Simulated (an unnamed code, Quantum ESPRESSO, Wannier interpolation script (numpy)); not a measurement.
# Berry curvature and Hall response of free-standing square Ni monolayer, spacing 2.629 A

How large a transverse current does the Berry curvature of free-standing square Ni monolayer, spacing 2.629 A drive, and how does it follow the filling?

Method: PBE, plane waves, spinors with spin–orbit coupling; Wannier interpolation on the unnamed code's states.

## (1) The starting structure

The cell holds 1 atom: 1 Ni. Its edges and angles: a = 2.629 Å, b = 2.629 Å, c = 14.000 Å, α = 90.0°, β = 90.0°, γ = 90.0°. model lattice. Vacuum lies along c.

 

## (2) SCF on spinors

Anomalous and spin Hall currents need spin–orbit coupling here, so the states are spinors from the start. The run fixes the density and the energy scale for the windows of the Wannier step. With the coupling on, the direction of the moments lowers the symmetry and decides which components may be finite. A path through the zone is solved too, as a test for the model.

Starting order: parallel moments, majority spin along (0.00, 0.00, 1.00).

input.yaml

```yaml
crystal:
  lattice:
    - [2.629, 0.0, 0.0]
    - [0.0, 2.629, 0.0]
    - [0.0, 0.0, 14.0]
  atoms:
    - { symbol: Ni, position: [0.0, 0.0, 0.5], spin: 1.0, spin_axis: [0.0, 0.0, 1.0] }
kpoints:
  mp_grid: { grid: [8, 8, 1] }
  band_path:
    path: [[0.0, 0.0, 0.0], [0.0, 0.5, 0.0], [0.5, 0.5, 0.0], [0.0, 0.0, 0.0]]
    npoints: 15
scf:
  occupations: { method: fermi_dirac, width: 0.05 }
  n_extra_bands: 10
  max_iter: 120
hamiltonian:
  xc: pbe
  pseudopotentials: { kind: nc_fr }
magnetization:
  noncollinear: true
  spin_orbit: true
basis:
  ecutwfc: 1070.0
output:
  write_bands: true
  eigenvalues: true
checkpoint:
  write: ck
```

On the command line:

```
dft run input.yaml --threads 2 --pin off --max-ram 6144MiB --backend cpu --events-out ev --progress --plain --runs-dir out
```

Numbers of over 12 decimals in the logs are rounded to 6 here.

What it wrote:

```text
Warning: basis.ecutwfc = 1070 eV is below the records' recommended 1333.357926 eV, and the density's cutoff is lower with it unless basis.ecutrho_ratio is high enough to keep the records' density cutoff: compare with a run at a higher cutoff
scf.n_extra_bands = 10 over 18 filled bands (N_el = 18.0): the run solves 28 bands
Engine: dft, aarch64-unknown-linux-gnu
Pseudopotentials: kind: nc_fr
Pseudopotential: Ni, nc_fr, valence charge 18, recommended cutoff 1333.357926 eV (normal), Ni.nc_fr.paw (PseudoDojo's, or run here from an input of PseudoDojo's: the run reads no file of this project's for it)
Functional definition: PBE
  parameter kappa = 0.804
  parameter beta = 0.066725
  exchange = pbe_x(kappa = kappa, mu = beta*pi^2/3)
  correlation = pbe_c(beta = beta)
Crystal: 1 atoms, lattice volume = 96.763 Å³
Basis set: ecut = 1070 eV, 7615 PW (Γ)
Bands: 28, of which v1, the nominal top of the filled ones, is band 18 counted from 1 (17 counted from 0)
Symmetry: 8 space group operations + 8 with time reversal
Magnetic group: BNS 123.345 (UNI 1005), of the structure as read, at distance tolerance 4.6e-5 Å
k-points: 15 of 64 (time reversal used)
Projection manifold: j_resolved (fully-relativistic pseudo-atomic orbitals)
Non-local potential: Ni, projectors of the file, l = 0: 2, l = 1: 4, l = 2: 4
Initial density: superposition of atomic densities (neutral atoms: chi_scale 0, normalization atom)
Starting moments: Σ|m| = 1 μB on 1 of 1 site
Initial wavefunctions: pseudopotential atomic-orbital guess
Functional: x = pbe(κ = 0.804, μ = 0.219515), c = pbe(β = 0.066725)
SCF iter   1: F=—  HF=-4563.959528 eV  |F-HF|=—  |Δ(HF+E_count)|=         —  Δρ=8.40e-2  dr2=5.31e0  dr2_m=3.05e-1  ethr=3.10e-3  |M|=6.47e-1 ∫|m|=6.49e-1 μB  |m|>n=1.5e-1 m-floor=1.5e-1 τ_xc=0.0e0 mc-row=1.5e-1  β_m=0.30  ⟨swp⟩=8.8  Hψ=2628  notcnv=0  defer=13
preconditioner: auto → none  [metal: Δε(μ)=0.009 eV  Ē_g=9.216 eV  σ=0.050 eV  W_gap=0.04  n_scr=8 (ndim 8)  ℏωp=11.9 eV  f_vac=0.704  D(μ)=4.21/eV (n_scr^D=40)  sad-step TF]
SCF iter   2: F=—  HF=-4563.084211 eV  |F-HF|=—  |Δ(HF+E_count)|=   8.75e-1  Δρ=2.26e-2  dr2=2.53e-1  dr2_m=8.99e-2  ethr=3.10e-3  |M|=9.19e-1 ∫|m|=9.28e-1 μB  |m|>n=7.1e-2 m-floor=7.2e-2 τ_xc=2.6e-4 mc-row=7.2e-2  β_m=1.00  ⟨swp⟩=3.3  Hψ=1073  notcnv=0  defer=68
SCF iter   3: F=—  HF=-4563.034430 eV  |F-HF|=—  |Δ(HF+E_count)|=   4.98e-2  Δρ=1.84e-2  dr2=1.07e-1  dr2_m=2.90e-2  ethr=1.40e-3  |M|=9.74e-1 ∫|m|=1.02e0 μB  |m|>n=6.8e-2 m-floor=6.8e-2 τ_xc=8.9e-4 mc-row=6.8e-2 uncertified=2746  β_m=1.00  ⟨swp⟩=2.0  Hψ=471  notcnv=0  defer=70
SCF iter   4: F=—  HF=-4563.011944 eV  |F-HF|=—  |Δ(HF+E_count)|=   2.25e-2  Δρ=1.06e-2  dr2=2.92e-2  dr2_m=1.01e-2  ethr=5.93e-4  |M|=9.39e-1 ∫|m|=1.02e0 μB  |m|>n=7.1e-2 m-floor=7.1e-2 τ_xc=2.1e-3 mc-row=7.1e-2 uncertified=7188  β_m=0.30  ⟨swp⟩=2.3  Hψ=689  notcnv=0  defer=70
SCF iter   5: F=—  HF=-4563.017793 eV  |F-HF|=—  |Δ(HF+E_count)|=   5.85e-3  Δρ=1.08e-2  dr2=6.62e-2  dr2_m=2.64e-2  ethr=1.62e-4  |M|=1.07e0 ∫|m|=1.13e0 μB  |m|>n=7.8e-2 m-floor=1.3e-1 τ_xc=3.7e-3 mc-row=1.3e-1 uncertified=22814  β_m=1.00  ⟨swp⟩=2.3  Hψ=780  notcnv=0  defer=70
SCF iter   6: F=—  HF=-4563.013215 eV  |F-HF|=—  |Δ(HF+E_count)|=   4.58e-3  Δρ=5.41e-3  dr2=2.66e-3  dr2_m=4.67e-3  ethr=1.62e-4  |M|=1.02e0 ∫|m|=1.10e0 μB  |m|>n=3.4e-2 m-floor=3.5e-2 τ_xc=5.4e-3 mc-row=3.5e-2 uncertified=3450  β_m=0.30  ⟨swp⟩=2.0  Hψ=585  notcnv=0  defer=70
SCF iter   7: F=—  HF=-4563.013512 eV  |F-HF|=—  |Δ(HF+E_count)|=   2.96e-4  Δρ=2.71e-3  dr2=9.64e-4  dr2_m=1.96e-3  ethr=1.48e-5  |M|=1.03e0 ∫|m|=1.11e0 μB  |m|>n=3.3e-2 m-floor=3.5e-2 τ_xc=7.5e-3 mc-row=3.5e-2 uncertified=45332  β_m=1.00  ⟨swp⟩=2.1  Hψ=691  notcnv=0  defer=70
SCF iter   8: F=—  HF=-4563.014374 eV  |F-HF|=—  |Δ(HF+E_count)|=   8.63e-4  Δρ=3.07e-3  dr2=1.51e-3  dr2_m=8.26e-4  ethr=5.36e-6  |M|=1.02e0 ∫|m|=1.11e0 μB  |m|>n=0.0e0 m-floor=0.0e0 τ_xc=9.0e-3 mc-row=0.0e0 uncertified=39452  β_m=0.30  ⟨swp⟩=2.7  Hψ=610  notcnv=0  defer=70
SCF iter   9: F=—  HF=-4563.014439 eV  |F-HF|=—  |Δ(HF+E_count)|=   6.43e-5  Δρ=2.70e-3  dr2=1.13e-3  dr2_m=5.77e-4  ethr=5.36e-6  |M|=1.02e0 ∫|m|=1.11e0 μB  |m|>n=2.6e-2 m-floor=4.9e-2 τ_xc=9.3e-3 mc-row=4.9e-2 uncertified=32090  β_m=0.30  ⟨swp⟩=1.0  Hψ=390  notcnv=0  defer=70
Mixer restart at iter 9: flushing history
spin-set hold released at iteration 9 (site moments contracting): the magnetisation degrees of freedom join the quasi-Newton model from the next iteration; the mixer history was flushed
SCF iter  10: F=—  HF=-4563.014504 eV  |F-HF|=—  |Δ(HF+E_count)|=   6.51e-5  Δρ=2.03e-3  dr2=1.05e-3  dr2_m=8.75e-4  ethr=5.36e-6  |M|=9.94e-1 ∫|m|=1.09e0 μB  |m|>n=4.9e-2 m-floor=5.1e-2 τ_xc=9.5e-3 mc-row=5.1e-2 uncertified=29322  β_m=0.31  ⟨swp⟩=2.0  Hψ=482  notcnv=0  defer=70
SCF iter  11: F=—  HF=-4563.014498 eV  |F-HF|=—  |Δ(HF+E_count)|=   6.13e-6  Δρ=1.49e-3  dr2=4.06e-4  dr2_m=2.75e-4  ethr=5.36e-6  |M|=1.01e0 ∫|m|=1.10e0 μB  |m|>n=2.4e-2 m-floor=2.5e-2 τ_xc=9.5e-3 mc-row=2.5e-2 uncertified=30644  β_m=0.17  ⟨swp⟩=2.0  Hψ=476  notcnv=0  defer=70
SCF iter  12: F=—  HF=-4563.014517 eV  |F-HF|=—  |Δ(HF+E_count)|=   1.97e-5  Δρ=9.16e-4  dr2=8.50e-5  dr2_m=1.93e-4  ethr=2.25e-6  |M|=9.99e-1 ∫|m|=1.10e0 μB  |m|>n=2.7e-3 m-floor=3.2e-3 τ_xc=1.0e-2 mc-row=3.2e-3 uncertified=29492  β_m=0.42  ⟨swp⟩=1.0  Hψ=362  notcnv=0  defer=70
SCF iter  13: F=—  HF=-4563.014535 eV  |F-HF|=—  |Δ(HF+E_count)|=   1.79e-5  Δρ=3.87e-4  dr2=1.07e-5  dr2_m=4.08e-5  ethr=4.72e-7  |M|=9.90e-1 ∫|m|=1.09e0 μB  |m|>n=0.0e0 m-floor=0.0e0 τ_xc=1.1e-2 mc-row=0.0e0 uncertified=15052  β_m=0.50  ⟨swp⟩=2.7  Hψ=693  notcnv=0  defer=70
SCF iter  14: F=—  HF=-4563.014557 eV  |F-HF|=—  |Δ(HF+E_count)|=   2.15e-5  Δρ=1.54e-4  dr2=2.25e-6  dr2_m=5.67e-6  ethr=5.93e-8  |M|=9.85e-1 ∫|m|=1.09e0 μB  |m|>n=0.0e0 m-floor=0.0e0 τ_xc=1.2e-2 mc-row=0.0e0 uncertified=1312  β_m=0.75  ⟨swp⟩=2.0  Hψ=633  notcnv=0  defer=70
SCF iter  15: F=—  HF=-4563.014559 eV  |F-HF|=—  |Δ(HF+E_count)|=   2.30e-6  Δρ=8.42e-5  dr2=5.60e-7  dr2_m=1.73e-6  ethr=1.25e-8  |M|=9.84e-1 ∫|m|=1.09e0 μB  |m|>n=0.0e0 m-floor=0.0e0 τ_xc=1.2e-2 mc-row=0.0e0 uncertified=458  β_m=0.87  ⟨swp⟩=2.0  Hψ=620  notcnv=0  defer=70
SCF iter  16: F=—  HF=-4563.014560 eV  |F-HF|=—  |Δ(HF+E_count)|=   1.07e-6  Δρ=2.06e-5  dr2=9.13e-8  dr2_m=9.44e-8  ethr=5.56e-10  |M|=9.83e-1 ∫|m|=1.09e0 μB  |m|>n=0.0e0 m-floor=0.0e0 τ_xc=1.2e-2 mc-row=0.0e0 uncertified=248  β_m=0.88  ⟨swp⟩=11.4  Hψ=2428  notcnv=0
SCF iter  17: F=—  HF=-4563.014560 eV  |F-HF|=—  |Δ(HF+E_count)|=   1.95e-8  Δρ=9.63e-6  dr2=2.77e-8  dr2_m=2.25e-8  ethr=5.07e-10  |M|=9.84e-1 ∫|m|=1.09e0 μB  |m|>n=0.0e0 m-floor=0.0e0 τ_xc=1.2e-2 mc-row=0.0e0 uncertified=238  β_m=0.94  ⟨swp⟩=4.1  Hψ=1145  notcnv=0
SCF iter  18: F=-4563.014560 eV  HF=-4563.014560 eV  |F-HF|=3.21e-9  |Δ(HF+E_count)|=   4.00e-9  Δρ=2.53e-6  dr2=4.31e-9  dr2_m=1.52e-9  ethr=1.54e-10  |M|=9.84e-1 ∫|m|=1.09e0 μB  |m|>n=0.0e0 m-floor=0.0e0 τ_xc=1.3e-2 mc-row=0.0e0 uncertified=254  ⟨swp⟩=3.4  Hψ=1029  notcnv=0
SCF 1 converged in 18 iterations: F = -4563.014560 eV  dr2 = 4.31e-9
NSCF: frozen V_eff on 46 k-points
SCF converged after 18 iterations
Magnetization: |M| = 0.9836 μB,  M = (-0.0000, +0.0000, +0.9836) μB
Absolute magnetization: 1.0922 μB (∫|m|)
  site 0: m = (-0.0000, +0.0000, +1.0326) μB, |m| = 1.0326 μB  (R = 1.08 Å)
Free energy (F): -4563.014560 eV
Harris-Foulkes:  -4563.014560 eV  (|F-HF|=3.21e-9)
Internal energy: -4562.987346 eV  (E = F + TS)
E sigma→0 (E₀):  -4563.000953 eV
Entropy (-TS):   -0.027215 eV (-27.215 meV/atom)
Fermi energy:    -2.315930 eV
--- Per-component energies (eV) ---
  E_band       = -638.088856
  E_kinetic    = 2153.084441
  E_local      = -12330.020624  (includes V_loc(G=0)·N_el)
  E_nonlocal   = -725.307818
  E_hartree    = 5432.157738
  E_xc         = -580.293837
  E_vxc        = -600.166847  (∫ρ·V_xc dr)
  E_ewald      = 1487.392754
  E_smearing   = -0.027215  (= −TS)
  E_closure    = -0.000000  (closes the sum)
  Σ components = -4563.014560   (vs F -4563.014560, Δ=0.00e0)
--- Band table (eV; the first three rows and the last of 15) ---
  k-point 0: bands = [... 14 lower, -3.4266, -3.2918, -3.1046, -2.1446, -2.0536, -2.0284, -0.8353, -0.7889, ... 6 higher]
  k-point 1: bands = [... 14 lower, -3.4580, -3.3732, -3.0406, -2.4124, -2.1202, -2.0808, -0.3255, -0.2849, ... 6 higher]
  k-point 2: bands = [... 14 lower, -3.4555, -3.4298, -2.8713, -2.8518, -2.3322, -2.0526, 0.8706, 0.9399, ... 6 higher]
  k-point 14: bands = [... 14 lower, -2.8772, -2.7218, -2.4155, -1.7181, 3.6989, 3.7347, 3.8278, 3.8621, ... 6 higher]
```

The job ended after 56 s (2 threads of Arm Neoverse V2, shared host; peak memory 0.83 GiB; 1.9 min of CPU time).

Read from the output:

- Fermi energy: -2.316 eV
- magnetization: 0.9836 μB

Spin moment about the atom, smooth weight 0.5 Å wide by atom:

```csv
atom,x (μB),y (μB),z (μB),size
Ni1,0.000,0.000,0.988,0.988
```

The run ends ferromagnetic, in the typed pattern.

The cutoff lies under the one recommended for these potentials, to save time; total energies need not be converged at it.

## (3) The Wannier set

Hall sums need up to millions of k-points, far too many to solve directly. Wannier functions carry the Hamiltonian from a coarse mesh to any point. States in the frozen window are kept exactly on the mesh, and the wide outer window gives the s and p orbitals states to project on.

Trial orbitals: Ni 4s, Ni 4p and Ni 3d (18 spinor functions). The windows are counted from the Fermi energy of the run before: outer to 38.0 eV above it, frozen to 3.0 eV.

input.yaml, the sections that differ from step 2:

```yaml
kpoints:
  mp_grid: { grid: [8, 8, 1] }
checkpoint:
  read: ck
  post_process_only: true
output:
  wannier:
    kmesh: [5, 5, 1]
    projections:
      - { species: Ni, l: s, shell: 4 }
      - { species: Ni, l: p, shell: 4 }
      - { species: Ni, l: d, shell: 3 }
    seedname: w
    disentanglement:
      window: [-6.74, 35.68]
      frozen_window: [-6.74, 0.68]
      conv_tol: 1.0e-07
      mix: 0.5
    minimise: true
    conv_tol: 1.0e-05
    max_iter: 1500
    write_tb: true
    ahc: { kmesh: [20, 20, 1], sigma_tolerance_s_per_cm: 25.0 }
# crystal, scf, hamiltonian, magnetization, basis: as in step 2
```

What it wrote:

```text
[...]
Ni: the file doesn't list 4p, so it is added from the neutral free atom
[...]
Crystal: 1 atoms, lattice volume = 96.763 Å³
Basis set: ecut = 1070 eV, 7615 PW (Γ)
Bands: 28, of which v1, the nominal top of the filled ones, is band 18 counted from 1 (17 counted from 0)
Symmetry: 8 space group operations + 8 with time reversal
[...]
k-points: 15 of 64 (time reversal used)
Projection manifold: j_resolved (fully-relativistic pseudo-atomic orbitals)
[...]
Stability of the state it starts from, as read at its close in the noncollinear treatment: not read negative (Ritz values of 1 − χ₀K, real part plus size of imaginary part, from 0.29 to 0.33, by its mixing steps under the symmetry group of the SCF that read it)
Starting moments: Σ|m| = 1 μB on 1 of 1 site; this step starts from the density that it was given
[...]
NSCF: frozen V_eff on 15 k-points
SCF 1: post-processed at a frozen density
[...]
WARN: eigensolver did not converge (k=2): 2 band(s) unlocked after 20 sweeps at ethr=2.37e-12 eV (storage-precision floor; scheduled 1.00e-12 eV) (lowest unlocked band 26, counted from 0; max residual 9.00e-6 eV among the unlocked bands, 9.00e-6 eV over every band; other slots of this pass that fall short are told together in one closing line; warning suppressed until the next SCF loop or pass starts)
WARN: eigensolver did not converge in 5 slots of this pass, the one above among them; of largest residual over every band (k=7): 2 band(s) unlocked (lowest unlocked band 26, counted from 0; max residual 4.38e-4 eV among the unlocked bands, 4.38e-4 eV over every band); of lowest unlocked band (k=2): band 26
the Wannier pass solved 9 of the 25 points of its mesh, and has the states at the others by symmetry: states obtained by the crystal's operations at points that were solved too leave a residual of 5.23e-13 eV (read by the count's bands and the next), within 1.11e-5 eV
[...]
post-processed at a frozen density (a non-self-consistent diagonalisation pass)
Frozen density: held to its close (this run's Kohn–Sham map moves it by 0.984 times the closing residual that it is held to, a close tighter than 2.5e-8 e/Å³ being held as that figure; up to 4 times is held)
Magnetization: |M| = 0.9836 μB,  M = (-0.0000, -0.0000, +0.9836) μB
Absolute magnetization: 1.0922 μB (∫|m|)
  site 0: m = (+0.0000, -0.0000, +1.0326) μB, |m| = 1.0326 μB  (R = 1.08 Å)
Free energy (F): -4563.014560 eV
[...]
Internal energy: -4562.987346 eV  (E = F + TS)
E sigma→0 (E₀):  -4563.000953 eV
Entropy (-TS):   -0.027215 eV (-27.215 meV/atom)
Fermi energy:    -2.315930 eV
[...]
--- Band table (eV; the first three rows and the last of 15) ---
  k-point 0: bands = [... 14 lower, -3.4266, -3.2918, -3.1046, -2.1446, -2.0536, -2.0284, -0.8353, -0.7889, ... 6 higher]
  k-point 1: bands = [... 14 lower, -3.4580, -3.3732, -3.0406, -2.4124, -2.1202, -2.0808, -0.3255, -0.2849, ... 6 higher]
  k-point 2: bands = [... 14 lower, -3.4555, -3.4298, -2.8713, -2.8518, -2.3322, -2.0526, 0.8706, 0.9399, ... 6 higher]
  k-point 14: bands = [... 14 lower, -2.8772, -2.7218, -2.4155, -1.7181, 3.6989, 3.7347, 3.8278, 3.8621, ... 6 higher]
Wannier search: line search 1 of at most 1500: gauge-dependent spread (as the search counts it) 7.6256126 Å², largest recent change 1.9e0 Å² and fall left 3.1e-2 Å² against conv_tol 1.0e-5 Å², 0 stops escaped
WARN: <dir> by an estimate from the overlaps, the levels of the selected subspace lie 0.028 eV from the frozen bands on average, midway between mesh points. Up to 0.02 eV counts as a good interpolation. More projections, another frozen window or a finer output.wannier.kmesh can bring them closer
```

Elapsed: 4.4 min, on 2 threads; peak memory 1.9 GiB.

Numbers from this step:

```
gauge-invariant spread                         : 12.72 Å²
total spread                                   : 16.07 Å²
line searches of the spread                    : 44
subspace iterations                            : 63
mean miss of frozen states between mesh points : 0.02839 eV
```

w.ahc.toml

```text
mesh = [20, 20, 1]
sigma_tolerance_s_per_cm = 25.0
# the errors of sigma are of its sum over the zone: they say nothing of the Wannier model that is summed
dis_n_iter = 63
dis_converged = true
minimise_n_iter = 44
minimise_converged = true
minimise_end = "settled"
b_vectors_match_mmn = true
fermi_source = "both-meshes"

[[fermi]]
fermi_ev = -2.3109
sigma_source = "wannier-interpolation"
sigma_s_per_cm = [-0.0008, 0.0010, 199.8972]

[fermi.scan]
fermi_ev = -2.3109
bz_sum = "stratified"
sigma_s_per_cm = [-0.0008, 0.0010, 199.8972]
sigma_error_s_per_cm = [0.0001, 0.0001, 2.5669]
stratified_sigma_s_per_cm = [-0.0008, 0.0010, 199.8972]
stratified_standard_error_s_per_cm = [0.0001, 0.0001, 2.5669]
near_crossing_error_s_per_cm = 1.9269
filled_states_min_max = [9, 12]
cells_refined = 0

[fermi.scan.terms_ang2]
omega_bar = [0.0000, -0.0000, -0.0021]
d_a = [-0.0000, -0.0000, -0.0057]
d_d = [0.0000, 0.0000, -0.7867]
```

The run warns that some states missed the solver's threshold; the test on the path below shows whether that reached the model.

(Continued in part 2 of 3.)

[Logs and program files are shortened in this print: banners, set-up blocks, solver, clock and traceback lines can be left out without a mark of their own.]

[Logs are printed without paths, hosts, clocks, repeated set-up lines and the standing remarks that a program may print on its own settings, such as how far it seeks lower states.]

[Hosts, paths, dates, database ids (printed as entryN), source tags and the programs' standing remarks are cut or masked in the printed files.]

[Where a cell is said to come from a database of computed structures, the database is the Materials Project.]

[Lattice constants of own cells that a recipe calls measured were typed without a cited source.]

[This study's Quantum ESPRESSO runs used version 7.5.]
